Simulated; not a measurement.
## K(110): dipole of the cell against applied field, fitted and tested on a withheld row

System: K(110), 9 K in the cell. Cell as run: a = 4.529, b = 4.529, c = 47.585 Å, angles 90.0, 90.0, 70.5°, 9 atoms. From the study “How K(110) screens a field”.

Method: plane-wave DFT, r2SCAN, built-in PAW; screening of a field by a metal slab. The program's warnings: vacuum below Fermi and xc potential rough in thin density. The atoms are held at bulk positions with the tabulated experimental lattice constant.

The table, with one value held back:

```tsv
applied field (V/Å)	dipole of the cell (e·Å)
-0.1	-0.3788
-0.03	?
0	0.0000
0.03	0.1136
0.1	0.3788
0.15	0.5684
```

**Question.** What dipole of the cell should the row at applied field = -0.03 V/Å hold? Fit a suitable law to the other rows.

**Law.** In a weak field the induced dipole is proportional to the field, so the points should lie on a straight line whose intercept is the permanent dipole. In symbols, p = c0 + c1 F, with dipole of the cell in e·Å.

**Fit.** Least squares on 5 rows: the means are 0.036 for F and 0.1364 for the value; the sums about the means are Sxx = 0.03692 and Sxy = 0.139876. So c1 = Sxy/Sxx = 3.78862 and c0 = 0.1364 − c1 × 0.036 = 9.5341e-6.

```tsv
applied field (V/Å)	computed	fit	computed − fit
-0.1	-0.3788	-0.37885	0.00005
0	0.0000	0.00001	-0.00001
0.03	0.1136	0.11367	-0.00007
0.1	0.3788	0.37887	-0.00007
0.15	0.5684	0.56830	0.00010
```

The slope, 3.79 e Å²/V, is the response of the cell; times 14.40 eV Å it is a polarisability volume α of 54.6 Å³. Over the cell's area of 19.34 Å², 4πα/A = 35.4 Å, which in a slab model is d (1 − 1/ε).

**Prediction.** At applied field = -0.03 V/Å the law predicts -0.11365 e·Å. The computed value is -0.1136 e·Å, within one unit of its last digit of the prediction. The row lies between fitted rows, so this is an interpolation. The miss is of the size of the rounding of the printed values.

Wall times in the study that this comes from, which may hold more runs than are used here (SCF, r2SCAN, K, 9 atoms, k-mesh 12×12×1, cutoff 500 eV): 6 runs, 2.3 to 9.5 min each, on 4 threads of Arm Neoverse V1, shared host.

[Logs are printed without paths, hosts, clocks, repeated set-up lines and the standing remarks that a program may print on its own settings, such as how far it seeks lower states.]

[Hosts, paths, dates, database ids (printed as entryN), source tags and the programs' standing remarks are cut or masked in the printed files.]

[Maps of the electrostatic potential energy from the program leave out the sawtooth potential of an applied field or a dipole correction, so their vacuum need not be flat; planar profiles and work functions include it.]
